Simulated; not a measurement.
**Pd(100) / 2 layers LiH / Pd(100) under bias**

Wanted: I(V), the biased transmission and the potential profile of Pd(100) / 2 layers LiH / Pd(100).

Calculated with an electronic-structure code; plane-wave DFT, PBE+D3(BJ), PAW files; relaxation of a short slab with its lowest layers held; PAW set soft_1, in the first sound run; inputs show where later runs differ.

### 1. The structure

The cell holds 12 atoms: 8 Pd, 2 H and 2 Li. Its edges and angles: a = 2.751 Å, b = 2.751 Å, c = 32.663 Å, α = 90.0°, β = 90.0°, γ = 90.0°. It derives from LiH and Pd. Vacuum lies along c.

### 2. Relaxation of a short slab

The distances at the junction aren't known in advance. A short slab of four layers a side finds them cheaply; its lowest layers are held. D3(BJ) dispersion is added in case the barrier binds weakly; it also acts between the metal's atoms, where it tends to overbind.

File input.yaml:

```yaml
crystal:
  lattice:
    - [2.7505039575, 0.0, 0.0]
    - [0.0, 2.7505039575, 0.0]
    - [0.0, 0.0, 32.6628019214]
  atoms:
    - { symbol: Pd, position: [0.5, 0.5, 0.1836952021] }
    - { symbol: Pd, position: [0.0, 0.0, 0.2432400019] }
    - { symbol: Pd, position: [0.5, 0.5, 0.3027848016] }
    - { symbol: Pd, position: [0.0, 0.0, 0.3623296014] }
    - { symbol: H, position: [0.0, 0.0, 0.4212728599] }
    - { symbol: Li, position: [0.5, 0.5, 0.4212728599] }
    - { symbol: H, position: [0.5, 0.5, 0.486879539] }
    - { symbol: Li, position: [0.0, 0.0, 0.486879539] }
    - { symbol: Pd, position: [0.5, 0.5, 0.5458227976] }
    - { symbol: Pd, position: [0.0, 0.0, 0.6053675973] }
    - { symbol: Pd, position: [0.5, 0.5, 0.6649123971] }
    - { symbol: Pd, position: [0.0, 0.0, 0.7244571969] }
kpoints:
  mp_grid: { grid: [9, 9, 1] }
hamiltonian:
  xc: pbe
  dispersion: d3bj
  pseudopotentials: { kind: paw, paw: { folder: soft_1 } }
scf:
  occupations: { method: fermi_dirac, width: 0.1 }
relax:
  f_tol: 0.03
  max_steps: 80
  constraints: [{ sites: [0, 1] }]
output:
  write_potential: true
  write_density: true
  volumetric_format: npy
```

Command:

```
> dft run input.yaml --threads 4 --pin off --max-ram 15360MiB --backend cpu --events-out ev --progress --plain --runs-dir out
```

Numbers of over 12 decimals in the logs are rounded to 6 here.

The program printed:

```text
Warning: crystal.symmetry: narrowed to the stabiliser of the relax constraints — unitary ops 16 → 8; lowered at sites 0, 1, 10, 11 (the operations that carried what is held of a site onto what its image site leaves free; the constrained walk keeps no symmetry that its constraints do not admit)
Engine: dft, aarch64-unknown-linux-gnu
Pseudopotentials: kind: paw
Pseudopotential: Pd, paw, valence charge 18, recommended cutoff 420 eV (normal), soft_1/Pd.paw
Pseudopotential: H, paw, valence charge 1, recommended cutoff 420 eV (normal), soft_1/H.paw
Pseudopotential: Li, paw, valence charge 3, recommended cutoff 420 eV (normal), soft_1/Li.paw
Functional definition: PBE
  parameter kappa = 0.804
  parameter beta = 0.066725
  exchange = pbe_x(kappa = kappa, mu = beta*pi^2/3)
  correlation = pbe_c(beta = beta)
Crystal: 12 atoms, lattice volume = 247.103 Å³
Basis set: ecut = 420 eV, 4921 PW (Γ), exchange–correlation on 40×40×450 points (8 copies of the dense FFT grid, shifted against one another)
Bands: 92, of which v1, the nominal top of the filled ones, is band 76 counted from 1 (75 counted from 0)
Symmetry: 8 space group operations
k-points: 15 of 81
Non-local potential: Pd, projectors of the file, l = 0: 2, l = 1: 2, l = 2: 2, l = 3: 1
Non-local potential: H, projectors of the file, l = 0: 2, l = 1: 1
Non-local potential: Li, projectors of the file, l = 0: 3, l = 1: 2, l = 2: 1
PAW form: soft (Blöchl's): semilocal exchange-correlation on the pseudo side does not see the compensation charge
PAW one-centre angular grid: Pd, 590 points (default); XC on 64 Gauss nodes
PAW one-centre angular grid: H, 110 points (default); XC on 64 Gauss nodes
PAW one-centre angular grid: Li, 110 points (default); XC on 96 Gauss nodes
Initial density: superposition of atomic densities (neutral atoms: chi_scale 0, normalization atom)
Initial wavefunctions: pseudopotential atomic-orbital guess
Functional: x = pbe(κ = 0.804, μ = 0.219515), c = pbe(β = 0.066725)
SCF iter   1: F=—  HF=-56248.066363 eV  |F-HF|=—  |Δ(HF+E_count)|=         —  Δρ=1.57e-1  dr2=4.08e2  ethr=3.10e-3  ⟨swp⟩=8.9  Hψ=6018  notcnv=0  defer=17
preconditioner: auto → LDOS  [metal: Δε(μ)=0.027 eV  Ē_g=6.111 eV  σ=0.100 eV  W_gap=0.07  n_scr=70 (ndim 8)  ℏωp=21.7 eV  f_vac=0.374  D(μ)=14.74/eV (n_scr^D=162)  β→1.0]
SCF iter   2: F=—  HF=-56243.162900 eV  |F-HF|=—  |Δ(HF+E_count)|=    4.90e0  Δρ=1.38e-1  dr2=5.42e1  ethr=3.10e-3  ⟨swp⟩=3.9  Hψ=3789  notcnv=0  defer=46
SCF iter   3: F=—  HF=-56229.905197 eV  |F-HF|=—  |Δ(HF+E_count)|=    1.33e1  Δρ=1.83e-2  dr2=4.09e0  ethr=3.10e-3  ⟨swp⟩=3.1  Hψ=3532  notcnv=0  defer=69
SCF iter   4: F=—  HF=-56229.878728 eV  |F-HF|=—  |Δ(HF+E_count)|=   2.65e-2  Δρ=7.10e-3  dr2=8.53e-1  ethr=2.69e-3  ⟨swp⟩=2.3  Hψ=1729  notcnv=0  defer=65
SCF iter   5: F=—  HF=-56229.868077 eV  |F-HF|=—  |Δ(HF+E_count)|=   1.07e-2  Δρ=4.87e-3  dr2=2.08e-1  ethr=5.61e-4  ⟨swp⟩=2.0  Hψ=1774  notcnv=0  defer=70
SCF iter   6: F=—  HF=-56229.860000 eV  |F-HF|=—  |Δ(HF+E_count)|=   8.08e-3  Δρ=1.50e-3  dr2=2.28e-2  ethr=1.37e-4  ⟨swp⟩=2.1  Hψ=1660  notcnv=0  defer=65
SCF iter   7: F=—  HF=-56229.859524 eV  |F-HF|=—  |Δ(HF+E_count)|=   4.75e-4  Δρ=6.03e-4  dr2=3.14e-3  ethr=1.50e-5  ⟨swp⟩=2.0  Hψ=1740  notcnv=0  defer=65
SCF iter   8: F=—  HF=-56229.859274 eV  |F-HF|=—  |Δ(HF+E_count)|=   2.50e-4  Δρ=2.26e-4  dr2=3.96e-4  ethr=2.07e-6  ⟨swp⟩=1.7  Hψ=1557  notcnv=0  defer=65
SCF iter   9: F=—  HF=-56229.859265 eV  |F-HF|=—  |Δ(HF+E_count)|=   9.22e-6  Δρ=1.19e-4  dr2=7.86e-5  ethr=2.61e-7  ⟨swp⟩=1.8  Hψ=1534  notcnv=0  defer=65
SCF iter  10: F=—  HF=-56229.859266 eV  |F-HF|=—  |Δ(HF+E_count)|=   1.36e-6  Δρ=5.00e-5  dr2=2.62e-5  ethr=1.48e-8  ⟨swp⟩=12.1  Hψ=12788  notcnv=0
SCF iter  11: F=-56229.859264 eV  HF=-56229.859266 eV  |F-HF|=2.35e-6  |Δ(HF+E_count)|=   1.16e-8  Δρ=2.53e-5  dr2=2.99e-6  ethr=1.48e-8  ⟨swp⟩=11.2  Hψ=10544  notcnv=0
SCF 1 converged in 11 iterations: F = -56229.859264 eV  dr2 = 2.99e-6
  greatest PAW one-centre occupation: 1.000 electrons in one spin orbital (limit 2), on the Li atom at site 7 (counted from 0), in its partial waves of l = 0
relax step   1: F+E_penalty+E_count = -56229.85926368 eV  Δ(F+E_penalty+E_count) = +0.000e0 eV  max|allowed force component| = 1.064e0 eV/Å  Δτ_max = 0.0000 Å  (11 SCF iters, dr2 threshold 2.25e-5 eV, accepted)
Initial density: handed on by an earlier stage of this run
Initial wavefunctions: those handed on with the density
iter 1 solved again at ethr=1.31e-3 eV; its pass at ethr=3.10e-3 eV (dr2=1.99e0 eV) is discarded
SCF iter   1: F=—  HF=-56230.160361 eV  |F-HF|=—  |Δ(HF+E_count)|=         —  Δρ=1.56e-2  dr2=1.84e0  ethr=1.31e-3  ⟨swp⟩=1.1  Hψ=5308  notcnv=0  defer=59
preconditioner: auto → LDOS  [metal: Δε(μ)=0.007 eV  Ē_g=7.311 eV  σ=0.100 eV  W_gap=0.02  n_scr=70 (ndim 8)  ℏωp=21.7 eV  f_vac=0.370  D(μ)=14.51/eV (n_scr^D=152)  β→1.0]
SCF iter   2: F=—  HF=-56230.126889 eV  |F-HF|=—  |Δ(HF+E_count)|=   3.35e-2  Δρ=8.06e-3  dr2=2.35e-1  ethr=1.21e-3  ⟨swp⟩=2.2  Hψ=2107  notcnv=0  defer=59
SCF iter   3: F=—  HF=-56230.078329 eV  |F-HF|=—  |Δ(HF+E_count)|=   4.86e-2  Δρ=3.48e-3  dr2=1.11e-1  ethr=1.55e-4  ⟨swp⟩=2.2  Hψ=2773  notcnv=0  defer=68
SCF iter   4: F=—  HF=-56230.064028 eV  |F-HF|=—  |Δ(HF+E_count)|=   1.43e-2  Δρ=1.36e-3  dr2=1.50e-2  ethr=7.31e-5  ⟨swp⟩=2.0  Hψ=1943  notcnv=0  defer=68
SCF iter   5: F=—  HF=-56230.062639 eV  |F-HF|=—  |Δ(HF+E_count)|=   1.39e-3  Δρ=5.44e-4  dr2=3.38e-3  ethr=9.89e-6  ⟨swp⟩=1.7  Hψ=1543  notcnv=0  defer=68
SCF iter   6: F=—  HF=-56230.062485 eV  |F-HF|=—  |Δ(HF+E_count)|=   1.54e-4  Δρ=2.72e-4  dr2=5.65e-4  ethr=2.23e-6  ⟨swp⟩=2.0  Hψ=1780  notcnv=0  defer=68
SCF iter   7: F=—  HF=-56230.062468 eV  |F-HF|=—  |Δ(HF+E_count)|=   1.65e-5  Δρ=1.11e-4  dr2=1.69e-4  ethr=3.72e-7  ⟨swp⟩=1.7  Hψ=1503  notcnv=0  defer=68
SCF iter   8: F=-56230.062447 eV  HF=-56230.062465 eV  |F-HF|=1.88e-5  |Δ(HF+E_count)|=   2.87e-6  Δρ=4.62e-5  dr2=2.05e-5  ethr=4.66e-8  ⟨swp⟩=11.1  Hψ=11595  notcnv=0
SCF 2 converged in 8 iterations: F = -56230.062447 eV  dr2 = 2.05e-5
relax step   2: F+E_penalty+E_count = -56230.06244671 eV  Δ(F+E_penalty+E_count) = -2.032e-1 eV  max|allowed force component| = 2.145e-1 eV/Å  Δτ_max = 0.1921 Å  (8 SCF iters, dr2 threshold 7.08e-5 eV, accepted)
SCF iter   1: F=—  HF=-56230.361973 eV  |F-HF|=—  |Δ(HF+E_count)|=         —  Δρ=2.39e-2  dr2=1.80e1  ethr=3.10e-3  ⟨swp⟩=5.3  Hψ=3960  notcnv=0  defer=47
preconditioner: auto → LDOS  [metal: Δε(μ)=0.037 eV  Ē_g=7.373 eV  σ=0.100 eV  W_gap=0.09  n_scr=70 (ndim 8)  ℏωp=21.7 eV  f_vac=0.375  D(μ)=13.96/eV (n_scr^D=124)  β→1.0]
SCF iter   2: F=—  HF=-56230.243721 eV  |F-HF|=—  |Δ(HF+E_count)|=   1.18e-1  Δρ=1.25e-2  dr2=6.44e-1  ethr=3.10e-3  ⟨swp⟩=2.0  Hψ=2313  notcnv=0  defer=69
SCF iter   3: F=—  HF=-56230.155000 eV  |F-HF|=—  |Δ(HF+E_count)|=   8.87e-2  Δρ=7.61e-3  dr2=2.99e-1  ethr=4.24e-4  ⟨swp⟩=2.5  Hψ=2516  notcnv=0  defer=69
SCF iter   4: F=—  HF=-56230.100674 eV  |F-HF|=—  |Δ(HF+E_count)|=   5.43e-2  Δρ=1.32e-3  dr2=6.87e-3  ethr=1.97e-4  ⟨swp⟩=2.0  Hψ=2199  notcnv=0  defer=69
SCF iter   5: F=—  HF=-56230.099636 eV  |F-HF|=—  |Δ(HF+E_count)|=   1.04e-3  Δρ=5.37e-4  dr2=4.47e-3  ethr=4.52e-6  ⟨swp⟩=2.9  Hψ=2191  notcnv=0  defer=69
SCF iter   6: F=—  HF=-56230.099647 eV  |F-HF|=—  |Δ(HF+E_count)|=   1.10e-5  Δρ=3.39e-4  dr2=7.99e-4  ethr=2.94e-6  ⟨swp⟩=1.5  Hψ=1390  notcnv=0  defer=70
SCF iter   7: F=—  HF=-56230.099498 eV  |F-HF|=—  |Δ(HF+E_count)|=   1.49e-4  Δρ=1.58e-4  dr2=2.33e-4  ethr=5.25e-7  ⟨swp⟩=1.7  Hψ=1458  notcnv=0  defer=70
SCF iter   8: F=—  HF=-56230.099498 eV  |F-HF|=—  |Δ(HF+E_count)|=   4.42e-7  Δρ=6.04e-5  dr2=3.01e-5  ethr=1.53e-7  ⟨swp⟩=1.5  Hψ=1481  notcnv=0  defer=68
SCF iter   9: F=—  HF=-56230.099500 eV  |F-HF|=—  |Δ(HF+E_count)|=   1.80e-6  Δρ=2.72e-5  dr2=1.04e-5  ethr=1.98e-8  ⟨swp⟩=2.0  Hψ=1667  notcnv=0  defer=68
SCF iter  10: F=-56230.099499 eV  HF=-56230.099500 eV  |F-HF|=1.74e-7  |Δ(HF+E_count)|=   7.33e-8  Δρ=9.38e-6  dr2=3.45e-7  ethr=1.89e-9  ⟨swp⟩=10.1  Hψ=11068  notcnv=0
SCF 3 converged in 10 iterations: F = -56230.099499 eV  dr2 = 3.45e-7
relax step   3: F+E_penalty+E_count = -56230.09949945 eV  Δ(F+E_penalty+E_count) = -3.705e-2 eV  max|allowed force component| = 2.432e-1 eV/Å  Δτ_max = 0.1948 Å  (10 SCF iters, dr2 threshold 2.88e-6 eV, accepted)
[...]
relax step   4: F+E_penalty+E_count = -56230.11959305 eV  Δ(F+E_penalty+E_count) = -2.009e-2 eV  max|allowed force component| = 4.878e-2 eV/Å  Δτ_max = 0.1532 Å  (10 SCF iters, dr2 threshold 3.70e-6 eV, accepted)
[...]
relax step   5: F+E_penalty+E_count = -56230.12150753 eV  Δ(F+E_penalty+E_count) = -1.914e-3 eV  max|allowed force component| = 3.752e-2 eV/Å  Δτ_max = 0.0801 Å  (11 SCF iters, accepted)
SCF iter   1: F=—  HF=-56230.123119 eV  |F-HF|=—  |Δ(HF+E_count)|=         —  Δρ=1.19e-3  dr2=1.09e-2  ethr=2.39e-4  ⟨swp⟩=2.2  Hψ=2306  notcnv=0  defer=66
preconditioner: auto → LDOS  [metal: Δε(μ)=0.018 eV  Ē_g=7.451 eV  σ=0.100 eV  W_gap=0.04  n_scr=70 (ndim 8)  ℏωp=21.7 eV  f_vac=0.383  D(μ)=15.11/eV (n_scr^D=170)  β→1.0]
SCF iter   2: F=—  HF=-56230.122787 eV  |F-HF|=—  |Δ(HF+E_count)|=   3.32e-4  Δρ=8.06e-4  dr2=5.05e-3  ethr=7.17e-6  ⟨swp⟩=2.0  Hψ=2294  notcnv=0  defer=65
SCF iter   3: F=—  HF=-56230.122137 eV  |F-HF|=—  |Δ(HF+E_count)|=   6.51e-4  Δρ=2.80e-4  dr2=5.98e-4  ethr=3.32e-6  ⟨swp⟩=2.0  Hψ=2388  notcnv=0  defer=65
SCF iter   4: F=—  HF=-56230.122025 eV  |F-HF|=—  |Δ(HF+E_count)|=   1.11e-4  Δρ=1.35e-4  dr2=1.06e-4  ethr=3.94e-7  ⟨swp⟩=2.7  Hψ=2293  notcnv=0  defer=65
SCF iter   5: F=—  HF=-56230.122018 eV  |F-HF|=—  |Δ(HF+E_count)|=   7.44e-6  Δρ=5.52e-5  dr2=3.26e-5  ethr=6.97e-8  ⟨swp⟩=1.9  Hψ=1627  notcnv=0  defer=65
SCF iter   6: F=—  HF=-56230.121891 eV  |F-HF|=—  |Δ(HF+E_count)|=   1.26e-4  Δρ=3.34e-5  dr2=5.09e-6  ethr=2.14e-8  ⟨swp⟩=2.1  Hψ=1880  notcnv=0  defer=65
SCF iter   7: F=—  HF=-56230.121891 eV  |F-HF|=—  |Δ(HF+E_count)|=   4.13e-7  Δρ=8.17e-6  dr2=8.06e-7  ethr=3.35e-9  ⟨swp⟩=2.1  Hψ=1941  notcnv=0  defer=65
SCF iter   8: F=—  HF=-56230.121891 eV  |F-HF|=—  |Δ(HF+E_count)|=   5.04e-8  Δρ=6.01e-6  dr2=2.89e-7  ethr=5.30e-10  ⟨swp⟩=2.0  Hψ=1791  notcnv=0  defer=65
SCF iter   9: F=-56230.121891 eV  HF=-56230.121891 eV  |F-HF|=3.55e-8  |Δ(HF+E_count)|=   5.23e-8  Δρ=2.49e-6  dr2=5.47e-8  ethr=6.58e-11  ⟨swp⟩=8.3  Hψ=9347  notcnv=0
SCF 6 converged in 9 iterations: F = -56230.121891 eV  dr2 = 5.47e-8
  greatest PAW one-centre occupation: 1.000 electrons in one spin orbital (limit 2), on the Li atom at site 5 (counted from 0), in its partial waves of l = 0
relax step   6: F+E_penalty+E_count = -56230.12189108 eV  Δ(F+E_penalty+E_count) = -3.835e-4 eV  max|allowed force component| = 3.876e-3 eV/Å  Δτ_max = 0.0152 Å  (9 SCF iters, accepted)
NSCF: frozen V_eff on 15 k-points
the band table was solved once a step of the walk had ended and its energy, with any forces and stress, was formed, with the checks that follow a solve (7025 applications of the Hamiltonian). They found nothing against the state; the energy, forces and stress were not computed again (output.eigenvalues in the input reference)
WARN: The input density's exchange-correlation potential varies sharply where the density is thin. Do not read a vacuum level from v_tot or v_xc, or from such a field of the output density. On a cell that repeats whose density bears no net charge and no dipole along the vacuum's axis use v_es (v_loc + v_h of the components); under efield.dipole_correction with no amplitude use v_es + v_field, which holds any external [...]
SCF converged after 9 iterations
Free energy (F): -56230.121891 eV
Harris-Foulkes:  -56230.121891 eV  (|F-HF|=3.55e-8)
Internal energy: -56229.646007 eV  (E = F + TS)
E sigma→0 (E₀):  -56229.883949 eV
Entropy (-TS):   -0.475884 eV (-39.657 meV/atom)
Fermi energy:    7.654992 eV
--- Per-component energies (eV) ---
  E_band       = -2968.259853
  E_kinetic    = 3654.981581
  E_local      = -234393.881076  (includes V_loc(G=0)·N_el)
  E_nonlocal   = 2928.877404
  E_hartree    = 114871.411214
  E_xc         = -1144.649332
  E_vxc        = -1448.474321  (∫ρ·V_xc dr)
  E_paw        = -30538.077440  (= ΣΔE_a)
  E_vpaw       = -3452.647421  (= ΣTr[D̂ρ^β])
  E_aug_tail   = 0.000586  (compensation charges beyond the density's cutoff)
  E_ewald      = 88396.981748
  E_disp       = -5.290692  (pairwise vdW)
  E_smearing   = -0.475884  (= −TS)
  E_closure    = -0.000000  (closes the sum)
  Σ components = -56230.121891   (vs F -56230.121891, Δ=0.00e0)
--- Forces (eV/Å), atoms counted from 1 ---
  atom   1  Pd     0.00000000     0.00000000    -0.02208082
  atom   2  Pd     0.00000000     0.00000000     0.01765093
  atom   3  Pd    -0.00000000     0.00000000    -0.00075354
  atom   4  Pd    -0.00000000     0.00000000     0.00378499
  atom   5  H      0.00000000     0.00000000    -0.00059524
  atom   6  Li     0.00000000     0.00000000     0.00387617
  atom   7  H     -0.00000000     0.00000000     0.00115230
  atom   8  Li     0.00000000     0.00000000    -0.00350148
  atom   9  Pd     0.00000000     0.00000000    -0.00240306
  atom  10  Pd    -0.00000000     0.00000000     0.00177135
  atom  11  Pd     0.00000000     0.00000000     0.00047780
  atom  12  Pd    -0.00000000     0.00000000     0.00061611
  max |Σ_I F_I| component: 4.49e-6 eV/Å
--- Band table (eV; the first three rows and the last of 15) ---
  k-point 0: bands = [... 72 lower, 6.8929, 7.2703, 7.2728, 7.4966, 7.6203, 7.6213, 7.6703, 7.6703, ... 12 higher]
  k-point 1: bands = [... 72 lower, 6.9921, 7.0595, 7.1103, 7.1143, 7.5074, 7.5079, 7.6586, 7.7302, ... 12 higher]
  k-point 2: bands = [... 72 lower, 6.8127, 6.9389, 6.9414, 7.1297, 7.4551, 7.4556, 7.7028, 7.7036, ... 12 higher]
  k-point 14: bands = [... 72 lower, 8.0520, 8.1078, 8.1112, 8.3197, 10.1903, 10.3292, 10.8228, 11.6946, ... 12 higher]
--- Relaxed structure (6 steps of the walk, 6 accepted, 0 SCFs on fresh bases) ---
  F+E_penalty+E_count = -56230.12189108 eV   max|allowed force component| = 3.876e-3 eV/Å
  atoms:
    - { symbol: Pd, position: [0.5, 0.5, 0.183695202075] }
    - { symbol: Pd, position: [0.0, 0.0, 0.243240] }
    - { symbol: Pd, position: [0.5, 0.5, 0.303326] }
    - { symbol: Pd, position: [0, 0.0, 0.364604] }
    - { symbol: H, position: [0, 0.0, 0.417223] }
    - { symbol: Li, position: [0.5, 0.5, 0.415797] }
    - { symbol: H, position: [0.5, 0.5, 0.476451] }
    - { symbol: Li, position: [0, 0.0, 0.477875] }
    - { symbol: Pd, position: [0.5, 0.5, 0.529072] }
    - { symbol: Pd, position: [0, 0.0, 0.590362] }
    - { symbol: Pd, position: [0.5, 0.5, 0.650463] }
    - { symbol: Pd, position: [0, 0.0, 0.710133] }
```

Run time: 62 s. Hardware: 4 threads of Arm Neoverse V2, shared host; peak memory 0.68 GiB.

Step by step:

```csv
step,energy less that of the first step (eV),largest force component (eV/Å)
1,0.0000,1.0642
2,-0.2032,0.2145
3,-0.2402,0.2432
4,-0.2603,0.0488
5,-0.2622,0.0375
6,-0.2626,0.0039
```

The atoms that moved most (Å):

```csv
atom,dx,dy,dz,length
Pd9,0.000,0.000,-0.547,0.547
Pd10,0.000,0.000,-0.490,0.490
Pd11,0.000,0.000,-0.472,0.472
Pd12,0.000,0.000,-0.468,0.468
H7,0.000,0.000,-0.341,0.341
Li8,0.000,0.000,-0.294,0.294
Li6,0.000,0.000,-0.179,0.179
H5,0.000,0.000,-0.132,0.132
```

Final coordinates:

```cif
data_structure
_symmetry_space_group_name_H-M 'P 1'
_symmetry_Int_Tables_number 1
_cell_length_a 2.7505
_cell_length_b 2.7505
_cell_length_c 32.6628
_cell_angle_alpha 90.000
_cell_angle_beta 90.000
_cell_angle_gamma 90.000
_cell_volume 247.10
loop_
_atom_site_label
_atom_site_type_symbol
_atom_site_fract_x
_atom_site_fract_y
_atom_site_fract_z
_atom_site_occupancy
Pd1 Pd 0.50000 0.50000 0.18370 1
Pd2 Pd 0.00000 0.00000 0.24324 1
Pd3 Pd 0.50000 0.50000 0.30333 1
Pd4 Pd 0.00000 0.00000 0.36460 1
H5 H 0.00000 0.00000 0.41722 1
Li6 Li 0.50000 0.50000 0.41580 1
H7 H 0.50000 0.50000 0.47645 1
Li8 Li 0.00000 0.00000 0.47787 1
Pd9 Pd 0.50000 0.50000 0.52907 1
Pd10 Pd 0.00000 0.00000 0.59036 1
Pd11 Pd 0.50000 0.50000 0.65046 1
Pd12 Pd 0.00000 0.00000 0.71013 1
```

This step gave:

```
free energy             : -56230.1219 eV
energy at zero smearing : -56229.8839 eV
Fermi energy            : 7.655 eV
```

The largest force component on a free atom ends at 0.0039 eV/Å, under the tolerance of 0.03, after 6 steps.

[end of part 1 of 2]

[Logs are printed without paths, hosts, clocks, repeated set-up lines and the standing remarks that a program may print on its own settings, such as how far it seeks lower states.]

[Hosts, paths, dates, database ids (printed as entryN), source tags and the programs' standing remarks are cut or masked in the printed files.]
